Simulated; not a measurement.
# 1T-NiO2 monolayer in a perpendicular field, part 2 of 3

Wanted: the out-of-plane response of the 1T-NiO2 monolayer. A positive field points along +c.

Plane-wave DFT, PBE-D3(BJ), built-in PAW.

So far. Step 2 (Relaxation): The lattice constant a goes from 2.590 to 2.810 Å.

### 3. Single point, field 0, start network

A sawtooth potential applies the field, turning back in the middle of the vacuum. With the dipole correction the typed value is the field outside the slab. The induced dipole is small, so the SCF threshold is tight.

The cell differs from the one that the last finished run ended in (c 34.990 → 19.892 Å).

The input, input.yaml:

```yaml
crystal:
  lattice:
    - [2.8104628718, 0.0, 0.0]
    - [-1.4052314359, 2.4339322434, 0.0]
    - [0.0, 0.0, 19.8920497574]
  atoms:
    - { symbol: O, position: [0.6666666667, 0.3333333333, 0.4524420615] }
    - { symbol: Ni, position: [0.0, 0.0, 0.5] }
    - { symbol: O, position: [0.3333333333, 0.6666666667, 0.5475579385] }
kpoints:
  mp_grid: { grid: [18, 18, 1] }
  band_path:
    path: [[0, 0, 0], [0.5, 0, 0], [0.33333333, 0.33333333, 0], [0, 0, 0]]
    npoints: 16
hamiltonian:
  xc: pbe
  dispersion: d3bj
scf:
  occupations: { method: fermi_dirac, width: 0.05 }
  convergence: { dr2_threshold: 1.0e-10 }
efield:
  axis: 3
  dipole_correction: true
  ramp_position: 0.97
  ramp_width: 0.06
  amplitude: 0
output:
  dos: { projected: true, e_range: [-6, 5] }
  bader: true
  write_potential: true
  write_density: true
  volumetric_format: npy
  elf: true
```

Started as:

```
> dft run input.yaml --threads 2 --pin off --max-ram 3072MiB --backend cpu --events-out ev --progress --plain --runs-dir out
```

Numbers of over 12 decimals in the logs are rounded to 6 here.

Log:

```text
[...]
Crystal: 3 atoms, lattice volume = 136.071 Å³
Basis set: ecut = 420 eV, 2707 PW (Γ)
Bands: 19, of which v1, the nominal top of the filled ones, is band 15 counted from 1 (14 counted from 0)
Symmetry: 6 space group operations
k-points: 37 of 324 (time reversal used)
[...]
SCF iter   1: F=—  HF=-6972.076557 eV  |F-HF|=—  |Δ(HF+E_count)|=         —  Δρ=5.71e-3  dr2=2.43e-2  ethr=1.77e-3  p=0.000 e·Å  D=9.95e-14 V/Å  ΔV_dip=-0.00 eV  dr2_dipole=4.04e-9  V_vac-E_F(+/−)=7.21/7.21 eV  ⟨swp⟩=8.0  Hψ=4066  notcnv=0
efield: sawtooth ramp at fractional position 0.9700 (set: `efield.ramp_position`, or a place that a band, a saddle search or an elastic batch's reference lends), width 0.0600; the density the first Hamiltonian is built on has a dipole p = 0.000 e·Å; the dipole correction subtracts the counter field D = 9.95e-14 V/Å, which shifts the + side's vacuum level by -0.00 eV against the − side's; the planar-averaged density in the ramp window peaks in size at 2.0e-5 e/Å³
[...]
SCF iter   2: F=—  HF=-6972.095588 eV  |F-HF|=—  |Δ(HF+E_count)|=   1.90e-2  Δρ=1.43e-2  dr2=2.17e-1  ethr=8.11e-5  p=0.000 e·Å  D=5.18e-5 V/Å  ΔV_dip=-0.00 eV  dr2_dipole=1.64e-7  V_vac-E_F(+/−)=7.58/7.58 eV  ⟨swp⟩=3.9  Hψ=2098  notcnv=0
[...]
SCF iter  11: F=-6972.073140 eV  HF=-6972.073140 eV  |F-HF|=1.64e-11  |Δ(HF+E_count)|=  3.09e-11  Δρ=1.99e-7  dr2=3.67e-11  ethr=1.00e-12  p=0.000 e·Å  D=5.13e-8 V/Å  ΔV_dip=-0.00 eV  dr2_dipole=1.44e-12  V_vac-E_F(+/−)=7.44/7.44 eV  ⟨swp⟩=3.7  Hψ=2589  notcnv=0
SCF 1 converged in 11 iterations: F = -6972.073140 eV  dr2 = 3.67e-11
[...]
NSCF: frozen V_eff on 49 k-points
efield: sawtooth ramp at fractional position 0.9700 (kept from the solve that this one continues, or follows in the run), width 0.0600; the density the first Hamiltonian is built on has a dipole p = 0.000 e·Å; the dipole correction subtracts the counter field D = 5.13e-8 V/Å, which shifts the + side's vacuum level by -0.00 eV against the − side's; the planar-averaged density in the ramp window peaks in size at 1.9e-5 e/Å³
[...]
SCF converged after 11 iterations
Free energy (F): -6972.073140 eV
[...]
Internal energy: -6972.073139 eV  (E = F + TS)
E sigma→0 (E₀):  -6972.073140 eV
Entropy (-TS):   -0.000000 eV (-0.000 meV/atom)
Fermi energy:    -3.938614 eV
Dipole field:    D = -0.000002 V/Å  (p = -0.000001 e·Å, saw-weighted, corrected)
Work function:   Φ+ = 7.4425 eV   Φ− = 7.4424 eV
Levels:          The Fermi level and band energies are counted from a zero that moves with the ramp; work functions are not
[...]
--- Band table (eV; the first three rows and the last of 37) ---
  k-point 0: bands = [... 11 lower, -5.8056, -5.4996, -5.4996, -4.6951, -2.1927, -2.1927, 2.6766, 3.1820]
  k-point 1: bands = [... 11 lower, -5.7312, -5.5780, -5.4318, -4.6560, -2.2983, -2.2169, 2.7799, 3.2568]
  k-point 2: bands = [... 11 lower, -5.7319, -5.5223, -5.3010, -4.6093, -2.5814, -2.2788, 3.0732, 3.4786]
  k-point 36: bands = [... 11 lower, -7.2090, -6.2208, -5.2144, -5.2144, -2.9376, -2.9376, 9.8764, 9.8893]
--- Bader charges: 3 sites ---
  site symbol  charge [e]  shift [e]
     0      O     -0.7171     0.0084
     1     Ni      1.4342     0.0167
     2      O     -0.7171     0.0084
  estimated error of the sums over rays = 4.5e-4 e
```

It took 33 s on 2 threads of Arm Neoverse N1, shared host; peak memory 0.4 GiB.

The column dr2 measures how far the density is from self-consistency, as an energy; F and HF (Harris–Foulkes) agree once it is small.

This step gave:

- dipole along the normal: -1.43e-6 e·Å
- gap along the path: 1.316 eV
- smallest direct gap along the path: 1.517 eV
- ionisation energy, upper face: 8.110 eV
- electron affinity, upper face: 6.794 eV
- gap, the smaller of path and mesh: 1.316 eV

Running mean over a fixed 2.5 Å (it still follows the layers) of the planar mean; the ramp of the sawtooth is left out. Electron's electrostatic potential energy less the Fermi level against z:

```csv
z (Å),electron's electrostatic potential energy less the Fermi level (eV)
3.0,7.44
3.5,7.44
4.0,7.44
4.5,7.44
5.0,7.44
5.5,7.44
6.0,7.44
6.5,7.41
7.0,7.25
7.5,6.07
8.0,3.16
8.5,-0.916
9.0,-5.58
9.5,-9.24
10.0,-10.7
10.5,-8.58
11.0,-4.61
11.5,0.0599
12.0,3.89
12.5,6.49
13.0,7.31
13.5,7.42
14.0,7.44
14.5,7.44
15.0,7.44
15.5,7.44
16.0,7.44
16.5,7.44
17.0,7.44
```

The density of states has structure finer than the step of the table below, so its rows give means over 0.25 eV, whole bins alone (the curve runs from -6 to 2.63 eV). Peaks (eV: height): -4.150: 10.2, -3.930: 7.21, -1.970: 9.75, -0.900: 6.96, -0.680: 7.11, 1.000: 13.0, 1.060: 10.3.

Table of density of states by energy, zero at the Fermi level of the run, which the smearing sets inside the gap; means over each step:

```
energy (eV)  density of states (states/eV a cell)
      -5.75                                  3.61
      -5.50                                  3.81
      -5.25                                  3.05
      -5.00                                  2.89
      -4.75                                  1.04
      -4.50                                 0.950
      -4.25                                  5.82
      -4.00                                  3.53
      -3.75                                  1.88
      -3.50                                  2.27
      -3.25                                  1.29
      -3.00                                  1.14
      -2.75                                  1.33
      -2.50                                  1.61
      -2.25                                  2.70
      -2.00                                  6.54
      -1.75                                  3.90
      -1.50                                  4.97
      -1.25                                  4.71
      -1.00                                  4.24
      -0.75                                  2.11
      -0.50                                     0
      -0.25                                     0
       0.00                                     0
       0.25                                     0
       0.50                                     0
       0.75                                  2.55
       1.00                                  6.13
       1.25                                  2.66
       1.50                                  4.04
       1.75                                 0.591
       2.00                                     0
```

Projected DOS per atom over height of the atomic layer and energy from the Fermi level. Layers: O Ni O from below.

Ten even steps from '0' (0.00 states/eV) to '9' (3.56 states/eV), each cell a mean:
```
000
000
121
232
353
000
000
000
020
363
363
292
141
111
010
121
232
343
000
222
232
242
```
Columns: height of the atomic layer (Å) from 9 to 10.9; rows upwards: energy from the Fermi level (eV) from -5.96 to 2.59.

Electronic bands along the path, in eV, zero at the Fermi level of the run, which the smearing sets inside the gap:

```
  point  band 12  band 13  band 14  band 15  band 16  band 17  band 18  band 19
      Γ    -1.87    -1.56    -1.56    -0.76     1.75     1.75     6.62     7.12
halfway    -1.96    -1.32    -1.28    -0.88     0.65     1.53     8.37     8.58
      M    -2.30    -2.23    -2.13    -1.55     1.10     1.64    11.64    12.24
halfway    -2.79    -2.16    -1.70    -1.22     1.07     1.24    12.50    12.93
      K    -3.27    -2.28    -1.28    -1.28     1.00     1.00    13.81    13.83
halfway    -1.96    -1.67    -1.05    -0.91     0.82     1.19     8.92     9.06
      Γ    -1.87    -1.56    -1.56    -0.76     1.75     1.75     6.62     7.12
```

ELF in the ca plane at fractional y = 0.000, with atoms of Ni within 0.2 Å of it. It is the smooth field of the valence electrons, not physical close to the nuclei.

Values, 5 rows by 16 columns, each cell a mean:
```
0.00 0.00 0.00 0.00 0.00 0.00 0.01 0.11 0.38 0.20 0.04 0.00 0.00 0.00 0.00 0.00
0.00 0.00 0.00 0.00 0.00 0.00 0.11 0.41 0.19 0.36 0.25 0.02 0.00 0.00 0.00 0.00
0.00 0.00 0.00 0.00 0.00 0.01 0.19 0.60 0.24 0.53 0.40 0.03 0.00 0.00 0.00 0.00
0.00 0.00 0.00 0.00 0.00 0.00 0.06 0.26 0.20 0.24 0.15 0.01 0.00 0.00 0.00 0.00
0.00 0.00 0.00 0.00 0.00 0.00 0.01 0.11 0.49 0.24 0.03 0.00 0.00 0.00 0.00 0.00
```
Columns run along c (16.0 Å, from fractional 0.07 to 0.88 of the cell), rows up along a (2.8 Å). Atoms in or near the plane, at fractional coordinates: Ni at (0.50, 0.00).

Valence density in the ca plane at fractional y = 0.000, with atoms of Ni within 0.2 Å of it. It is the smooth field of the valence electrons, not physical close to the nuclei.

Ten steps, logarithmic in the rise over the least value, from '0' (0 e/Å³) to '9' (40 e/Å³), each cell a mean:
```
00000000000000000000015885100000000000000000
00000000000000000000013542100000000000000000
00000000000000000000111111110000000000000000
00000000000000000000111111110000000000000000
00000000000000000000111111110000000000000000
00000000000000000000012332100000000000000000
00000000000000000000014774100000000000000000
00000000000000000000026996100000000000000000
```
Columns run along c (16.0 Å, from fractional 0.07 to 0.88 of the cell), rows up along a (2.8 Å). Atoms in or near the plane, at fractional coordinates: Ni at (0.50, 0.00).

Electrostatic potential energy in the ca plane at fractional y = 0.000, with atoms of Ni within 0.2 Å of it. With pseudopotentials it is smooth inside the atoms' cores, unlike the true potential.

Ten even steps from '0' (-45 eV) to '9' (4 eV), each cell a mean:
```
99999999999999999999860001799999999999999999
99999999999999999999974115899999999999999999
99999999999999999999987677899999999999999999
99999999999999999999988888899999999999999999
99999999999999999999988888899999999999999999
99999999999999999999986446899999999999999999
99999999999999999999971002799999999999999999
99999999999999999999860000699999999999999999
```
Columns run along c (16.0 Å, from fractional 0.07 to 0.88 of the cell; values clipped at the 3rd and 97th percentile), rows up along a (2.8 Å). Atoms in or near the plane, at fractional coordinates: Ni at (0.50, 0.00).

The gap is 1.32 eV, with the valence edge 8.11 eV and the conduction edge 6.79 eV under the upper vacuum level.

### 4. Single point, field 0.1 V/Å

Changes to input.yaml since step 3:

```diff
@@ -23,8 +23,6 @@
   dipole_correction: true
-  ramp_position: 0.97
-  ramp_width: 0.06
-  amplitude: 0
+  ramp_position: 0.9176
+  ramp_width: 0.1649
+  amplitude: 0.1
 output:
-  dos: { projected: true, e_range: [-6, 5] }
-  bader: true
   write_potential: true
@@ -32,2 +30 @@
   volumetric_format: npy
-  elf: true
```

Log:

```text
[...]
Crystal: 3 atoms, lattice volume = 136.071 Å³
Basis set: ecut = 420 eV, 2707 PW (Γ)
Bands: 19, of which v1, the nominal top of the filled ones, is band 15 counted from 1 (14 counted from 0)
Symmetry: 6 space group operations
k-points: 37 of 324 (time reversal used)
[...]
--- Band table (eV; the first three rows and the last of 37) ---
  k-point 0: bands = [... 11 lower, -5.8060, -5.5000, -5.5000, -4.6954, -2.1930, -2.1930, 2.6021, 3.1754]
  k-point 1: bands = [... 11 lower, -5.7316, -5.5783, -5.4321, -4.6563, -2.2986, -2.2172, 2.6995, 3.2606]
  k-point 2: bands = [... 11 lower, -5.7323, -5.5227, -5.3014, -4.6095, -2.5818, -2.2791, 2.9760, 3.5110]
  k-point 36: bands = [... 11 lower, -7.2093, -6.2211, -5.2173, -5.2122, -2.9383, -2.9375, 9.8185, 9.9371]
[key lines of the parts left out:]
SCF converged after 13 iterations
Free energy (F): -6972.073718 eV
Fermi energy:    -3.938913 eV
Dipole field:    D = 0.015361 V/Å  (p = 0.011551 e·Å, saw-weighted, corrected)
```

The job ended after 20 s (2 threads; peak memory 0.38 GiB; 39 s of CPU time).

The dipole is 0.0116 e·Å, and the gap 1.316 eV.

### 5. Atoms held, field -0.1 V/Å

Changes to input.yaml since step 4:

```diff
@@ -25,3 +25,3 @@
   ramp_width: 0.1649
-  amplitude: 0.1
+  amplitude: -0.1
 output:
```

Log:

```text
[...]
Crystal: 3 atoms, lattice volume = 136.071 Å³
Basis set: ecut = 420 eV, 2707 PW (Γ)
Bands: 19, of which v1, the nominal top of the filled ones, is band 15 counted from 1 (14 counted from 0)
Symmetry: 6 space group operations
k-points: 37 of 324 (time reversal used)
[...]
--- Band table (eV; the first three rows and the last of 37) ---
  k-point 0: bands = [... 11 lower, -5.8058, -5.4998, -5.4998, -4.6952, -2.1929, -2.1929, 2.6023, 3.1755]
  k-point 1: bands = [... 11 lower, -5.7314, -5.5781, -5.4319, -4.6561, -2.2984, -2.2170, 2.6996, 3.2607]
  k-point 2: bands = [... 11 lower, -5.7321, -5.5225, -5.3012, -4.6094, -2.5816, -2.2789, 2.9761, 3.5111]
  k-point 36: bands = [... 11 lower, -7.2091, -6.2209, -5.2171, -5.2120, -2.9381, -2.9373, 9.8187, 9.9373]
[key lines of the parts left out:]
SCF converged after 13 iterations
Free energy (F): -6972.073718 eV
Fermi energy:    -3.938741 eV
Dipole field:    D = -0.015361 V/Å  (p = -0.011551 e·Å, saw-weighted, corrected)
```

Elapsed: 20 s, on 2 threads; peak memory 0.38 GiB.

The dipole is -0.0116 e·Å, and the gap 1.316 eV.

### 6. Atoms held, field 0.2 V/Å

Changes to input.yaml since step 5:

```diff
@@ -25,3 +25,3 @@
   ramp_width: 0.1649
-  amplitude: -0.1
+  amplitude: 0.2
 output:
```

Log:

```text
[...]
Crystal: 3 atoms, lattice volume = 136.071 Å³
Basis set: ecut = 420 eV, 2707 PW (Γ)
Bands: 19, of which v1, the nominal top of the filled ones, is band 15 counted from 1 (14 counted from 0)
Symmetry: 6 space group operations
k-points: 37 of 324 (time reversal used)
[...]
--- Band table (eV; the first three rows and the last of 37) ---
  k-point 0: bands = [... 11 lower, -5.8070, -5.5008, -5.5008, -4.6960, -2.1938, -2.1938, 2.4025, 3.0546]
  k-point 1: bands = [... 11 lower, -5.7326, -5.5791, -5.4329, -4.6569, -2.2994, -2.2180, 2.4908, 3.1515]
  k-point 2: bands = [... 11 lower, -5.7331, -5.5236, -5.3022, -4.6102, -2.5825, -2.2799, 2.7461, 3.4323]
  k-point 36: bands = [... 11 lower, -7.2100, -6.2218, -5.2206, -5.2104, -2.9395, -2.9378, 9.7435, 9.9819]
[key lines of the parts left out:]
SCF converged after 14 iterations
Free energy (F): -6972.075450 eV
Fermi energy:    -3.939624 eV
Dipole field:    D = 0.030726 V/Å  (p = 0.023106 e·Å, saw-weighted, corrected)
```

Elapsed: 21 s, on 2 threads; peak memory 0.38 GiB.

The dipole is 0.0231 e·Å, and the gap 1.316 eV.

### 7. Atoms held, field -0.2 V/Å

Changes to input.yaml since step 6:

```diff
@@ -25,3 +25,3 @@
   ramp_width: 0.1649
-  amplitude: 0.2
+  amplitude: -0.2
 output:
```

Log:

```text
[...]
Crystal: 3 atoms, lattice volume = 136.071 Å³
Basis set: ecut = 420 eV, 2707 PW (Γ)
Bands: 19, of which v1, the nominal top of the filled ones, is band 15 counted from 1 (14 counted from 0)
Symmetry: 6 space group operations
k-points: 37 of 324 (time reversal used)
[...]
--- Band table (eV; the first three rows and the last of 37) ---
  k-point 0: bands = [... 11 lower, -5.8067, -5.5004, -5.5004, -4.6957, -2.1935, -2.1935, 2.4027, 3.0546]
  k-point 1: bands = [... 11 lower, -5.7322, -5.5787, -5.4326, -4.6566, -2.2991, -2.2176, 2.4910, 3.1514]
  k-point 2: bands = [... 11 lower, -5.7328, -5.5233, -5.3018, -4.6098, -2.5822, -2.2795, 2.7463, 3.4322]
  k-point 36: bands = [... 11 lower, -7.2097, -6.2215, -5.2203, -5.2100, -2.9391, -2.9375, 9.7438, 9.9822]
[key lines of the parts left out:]
SCF converged after 13 iterations
Free energy (F): -6972.075450 eV
Fermi energy:    -3.939287 eV
Dipole field:    D = -0.030724 V/Å  (p = -0.023104 e·Å, saw-weighted, corrected)
```

The job ended after 20 s (2 threads; peak memory 0.38 GiB; 40 s of CPU time).

The dipole is -0.0231 e·Å, and the gap 1.316 eV.

### 8. Atoms held, field 0.35 V/Å

Changes to input.yaml since step 7:

```diff
@@ -23,6 +23,8 @@
   dipole_correction: true
-  ramp_position: 0.9176
-  ramp_width: 0.1649
-  amplitude: -0.2
+  ramp_position: 0.8881
+  ramp_width: 0.2238
+  amplitude: 0.35
 output:
+  dos: { projected: true, e_range: [-6, 5] }
+  bader: true
   write_potential: true
@@ -30 +32,2 @@
   volumetric_format: npy
+  elf: true
```

Log:

```text
[...]
Crystal: 3 atoms, lattice volume = 136.071 Å³
Basis set: ecut = 420 eV, 2707 PW (Γ)
Bands: 19, of which v1, the nominal top of the filled ones, is band 15 counted from 1 (14 counted from 0)
Symmetry: 6 space group operations
k-points: 37 of 324 (time reversal used)
[...]
k-point 2: bands = [... 11 lower, -5.7350, -5.5258, -5.3039, -4.6116, -2.5843, -2.2816, 2.3072, 3.1598]
  k-point 36: bands = [... 11 lower, -7.2116, -6.2235, -5.2261, -5.2082, -2.9418, -2.9390, 9.6047, 9.9103]
--- Bader charges: 3 sites ---
  site symbol  charge [e]  shift [e]
     0      O     -0.7296     0.0084
     1     Ni      1.4343     0.0167
     2      O     -0.7047     0.0084
  estimated error of the sums over rays = 4.4e-4 e
[key lines of the parts left out:]
SCF converged after 14 iterations
Free energy (F): -6972.080216 eV
Fermi energy:    -3.941183 eV
Dipole field:    D = 0.053781 V/Å  (p = 0.040442 e·Å, saw-weighted, corrected)
```

Wall time 36 s (2 threads); peak memory 0.39 GiB; 72 s of CPU time.

The dipole is 0.0404 e·Å, and the gap 1.315 eV.

### 9. Response, atoms held

This step: plane-wave DFT, PBE-D3(BJ), built-in PAW; response to a field along the normal, atoms held.

The dipoles give the slope, and the difference of two potentials shows where the field is screened.

This step gave:

* equivalent conductor thickness p/(ε₀AE): 3.056 Å
* distance between the outer atoms: 1.892 Å

The dipole of the cell by applied field:

```
applied field (V/Å)  dipole of the cell (e·Å)
             -0.200                   -0.0231
             -0.100                   -0.0116
              0.000                   -1.4e-6
              0.100                    0.0116
              0.200                    0.0231
              0.350                    0.0404
```

Local field over the applied field, running mean. From the potentials at -0.1 and 0.1 V/Å; running mean over 2.5 Å. Table of local field over applied field by z:

| z (Å) | local field over applied field |
| --- | --- |
| 4.13 | 1.000 |
| 4.57 | 1.000 |
| 4.86 | 1.000 |
| 5.30 | 0.999 |
| 5.75 | 0.996 |
| 6.19 | 0.989 |
| 6.48 | 0.977 |
| 6.93 | 0.938 |
| 7.37 | 0.852 |
| 7.81 | 0.724 |
| 8.10 | 0.621 |
| 8.55 | 0.455 |
| 8.99 | 0.297 |
| 9.28 | 0.207 |
| 9.72 | 0.125 |
| 10.17 | 0.125 |
| 10.61 | 0.207 |
| 10.90 | 0.297 |
| 11.35 | 0.455 |
| 11.79 | 0.621 |
| 12.08 | 0.724 |
| 12.52 | 0.852 |
| 12.97 | 0.938 |
| 13.41 | 0.977 |
| 13.70 | 0.989 |
| 14.15 | 0.996 |
| 14.59 | 0.999 |
| 15.03 | 1.000 |
| 15.32 | 1.000 |
| 15.77 | 1.000 |

Electrons, planar mean, per unit field. Table of induced electron density by z:

z (Å), induced electron density (e/Å³ per V/Å) and a bar from the least value:
```
      4.5    0.00000 ###############
      5.0    0.00000 ###############
      5.5    0.00001 ###############
      6.0    0.00003 ################
      6.5    0.00009 ################
      7.0    0.00032 #################
      7.5    0.00101 ###################
      8.0    0.00270 ##########################
      8.5    0.00371 ##############################
      9.0    0.00214 ########################
      9.5    0.00071 ##################
     10.0   -0.00007 ###############
     10.5   -0.00129 ##########
     11.0   -0.00209 #######
     11.5   -0.00393 
     12.0   -0.00226 #######
     12.5   -0.00080 ############
     13.0   -0.00025 ##############
     13.5   -0.00007 ###############
     14.0   -0.00002 ###############
     14.5    0.00000 ###############
     15.0    0.00000 ###############
     15.5    0.00000 ###############
```

The smaller of the gaps on the path and on the k-mesh, counted as 0 under 0.03 eV. The gap stays at 1.32 eV for applied field from -0.2 to 0.35 V/Å.

By hand: between -0.1 and 0.1 V/Å the dipole changes by 0.02310 e·Å, a slope of 0.1155 e·Å²/V. A perfect conductor of thickness t has p = ε₀AEt, so t = 180.95 × 0.1155 / 6.840 = 3.06 Å (e/ε₀ = 180.95 V·Å, A in Å²).

The induced dipole is that of a conductor 3.06 Å thick.

(Part 2 of 3 ends here.)

[Logs are printed without paths, hosts, clocks, repeated set-up lines and the standing remarks that a program may print on its own settings, such as how far it seeks lower states.]

[Hosts, paths, dates, database ids (printed as entryN), source tags and the programs' standing remarks are cut or masked in the printed files.]

[Maps of the electrostatic potential energy from the program leave out the sawtooth potential of an applied field or a dipole correction, so their vacuum need not be flat; planar profiles and work functions include it.]

[The density of states shown here was stored with 400 of the rows of the run's finer table, so its peaks can read low, often by over a quarter, or be missed, and its means over a window can be off by a tenth or more.]
